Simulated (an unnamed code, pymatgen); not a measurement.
# CdHF: how the pattern answers strain component yy

Space group P4/nmm (no. 129, origin choice 1), a = 3.5155 Å, c = 5.3903 Å.

| site | atom | x | y | z |
| --- | --- | --- | --- | --- |
| 2c | Cd | 1/2 | 0 | 0.7852 |
| 2c | F | 1/2 | 0 | 0.3826 |
| 2a | H | 1/2 | 1/2 | 0 |

The structure is made up (other elements in a known structure type) and was relaxed with DFT (r2SCAN) in that symmetry; it need not be stable.

The pattern is calculated, not measured: kinematic powder X-ray diffraction, neutral independent atoms without anomalous dispersion, Lorentz-polarisation factor of an unpolarised beam without monochromator (pymatgen; isotropic B of 0.22 Å² (Cd), 0.45 Å² (F) and 0.58 Å² (H)).

Radiation: Cu Kα (mean) X-rays, λ = 1.54184 Å; lines of intensity 1 or more. The frame has x along a, y in the ab plane and z along c*. The series: strain component yy, fractional coordinates held.

Lines within 0.002° are merged and each list is scaled to its strongest, cut at its first lines and, in the strained lists, at 1. Unstrained pattern:

| 2θ (°) | d (Å) | I | hkl |
| --- | --- | --- | --- |
| 16.445 | 5.3903 | 1.5 | 001 |
| 30.354 | 2.9446 | 100.0 | 101 |
| 33.242 | 2.6952 | 20.4 | 002 |
| 36.133 | 2.4859 | 56.6 | 110 |
| 42.252 | 2.1389 | 18.6 | 102 |
| 49.908 | 1.8273 | 25.8 | 112 |
| 50.815 | 1.7968 | 2.0 | 003 |
| 52.026 | 1.7578 | 18.9 | 200 |
| 57.612 | 1.5999 | 16.5 | 103 |
| 61.431 | 1.5093 | 25.4 | 211 |
| 63.150 | 1.4723 | 11.7 | 202 |
| 63.930 | 1.4562 | 4.2 | 113 |
| 69.177 | 1.3580 | 7.0 | 212 |
| 75.565 | 1.2583 | 4.8 | 104 |
| 75.693 | 1.2565 | 2.4 | 203 |
| 76.668 | 1.2429 | 5.3 | 220 |
| 81.193 | 1.1847 | 1.8 | 114 |
| 81.318 | 1.1832 | 11.1 | 213 |
| 84.634 | 1.1451 | 5.1 | 301 |
| 86.161 | 1.1287 | 4.8 | 222 |
| 87.808 | 1.1117 | 7.3 | 310 |

Strain +0.005: cell a = 3.5155 Å, b = 3.5331 Å, c = 5.3903 Å, α = 90.00°, β = 90.00°, γ = 90.00°; space group Pmmn.

| 2θ (°) | I | hkl |
| --- | --- | --- |
| 16.445 | 2.7 | 001 |
| 30.246 | 88.5 | 011 |
| 30.354 | 87.7 | 101 |
| 33.242 | 35.7 | 002 |
| 36.040 | 100.0 | 110 |
| 42.171 | 16.5 | 012 |
| 42.252 | 16.4 | 102 |
| 49.837 | 45.5 | 112 |
| 50.815 | 3.5 | 003 |
| 51.748 | 16.9 | 020 |
| 52.026 | 16.6 | 200 |
| 57.548 | 14.6 | 013 |
| 57.612 | 14.5 | 103 |
| 61.182 | 22.5 | 121 |
| 61.369 | 22.3 | 211 |
| 62.904 | 10.4 | 022 |
| 63.150 | 10.3 | 202 |
| 63.869 | 7.3 | 113 |
| 68.942 | 6.2 | 122 |
| 69.118 | 6.2 | 212 |
| 69.790 | 1.2 | 004 |
| 75.467 | 2.2 | 023 |
| 75.508 | 4.2 | 014 |
| 75.565 | 4.2 | 104 |
| 75.693 | 2.1 | 203 |
| 76.443 | 9.3 | 220 |

Strain +0.02: cell a = 3.5155 Å, b = 3.5859 Å, c = 5.3903 Å, α = 90.00°, β = 90.00°, γ = 90.00°; space group Pmmn.

```csv
2θ (°),I,hkl
16.445,2.6,001
29.928,89.0,011
30.354,85.8,101
33.242,34.9,002
35.769,100.0,110
41.933,16.4,012
42.252,16.0,102
49.628,45.1,112
50.815,3.4,003
50.932,17.4,020
52.026,16.2,200
57.359,14.4,013
57.612,14.2,103
60.452,22.9,121
61.187,22.1,211
62.186,10.6,022
63.150,10.1,202
63.692,7.2,113
68.258,6.3,122
68.948,6.1,212
69.790,1.2,004
74.808,2.2,023
75.344,4.2,014
75.565,4.1,104
75.693,2.1,203
75.787,9.4,220
```

At strain +0.02, 101 at 30.354° splits into 29.928° (011) and 30.354° (101); 110 at 36.133° moves to 35.769°; 112 at 49.908° moves to 49.628°; 211 at 61.431° splits into 60.452° (121) and 61.187° (211). The symmetry falls from P4/nmm to Pmmn. A line shifts by Δ(2θ) = −2 tan θ Δd/d, more at high angle for equal Δd/d.

Q: Which strain, of the same component and sign, gives the pattern below?

| 2θ (°) | I |
| --- | --- |
| 16.445 | 2.7 |
| 30.139 | 88.7 |
| 30.354 | 87.0 |
| 33.242 | 35.4 |
| 35.949 | 100.0 |
| 42.091 | 16.4 |
| 42.252 | 16.2 |
| 49.766 | 45.3 |
| 50.815 | 3.5 |
| 51.473 | 17.0 |
| 52.026 | 16.4 |
| 57.484 | 14.5 |
| 57.612 | 14.4 |
| 60.935 | 22.7 |
| 61.307 | 22.2 |
| 62.662 | 10.5 |
| 63.150 | 10.2 |
| 63.809 | 7.3 |

The line 020 stands at 51.748° for +0.005 and 50.932° for +0.02. Here it is at 51.473°, which interpolates to +0.0101. Strain +0.01; cell a = 3.5155 Å, b = 3.5507 Å, c = 5.3903 Å, α = 90.00°, β = 90.00°, γ = 90.00°.

Wall times in the study that this comes from, which may hold more runs than are used here (CdHF), all on 4 threads of Intel Xeon Platinum 8581C at 2.10GHz (Emerald Rapids), shared host:

| program | run | level | atoms | k-mesh | cutoff | runs | wall time |
| --- | --- | --- | --- | --- | --- | --- | --- |
| pymatgen | X-ray powder pattern | – | – | – | – | 3 | 1.3 s each |
| unnamed code | cell relaxation | r2SCAN | 6 | 7×7×5 | 500 eV | 1 | 22 s |

[Logs are printed without paths, hosts, clocks, repeated set-up lines and the standing remarks that a program may print on its own settings, such as how far it seeks lower states.]

[A formula made up here can match a known compound.]
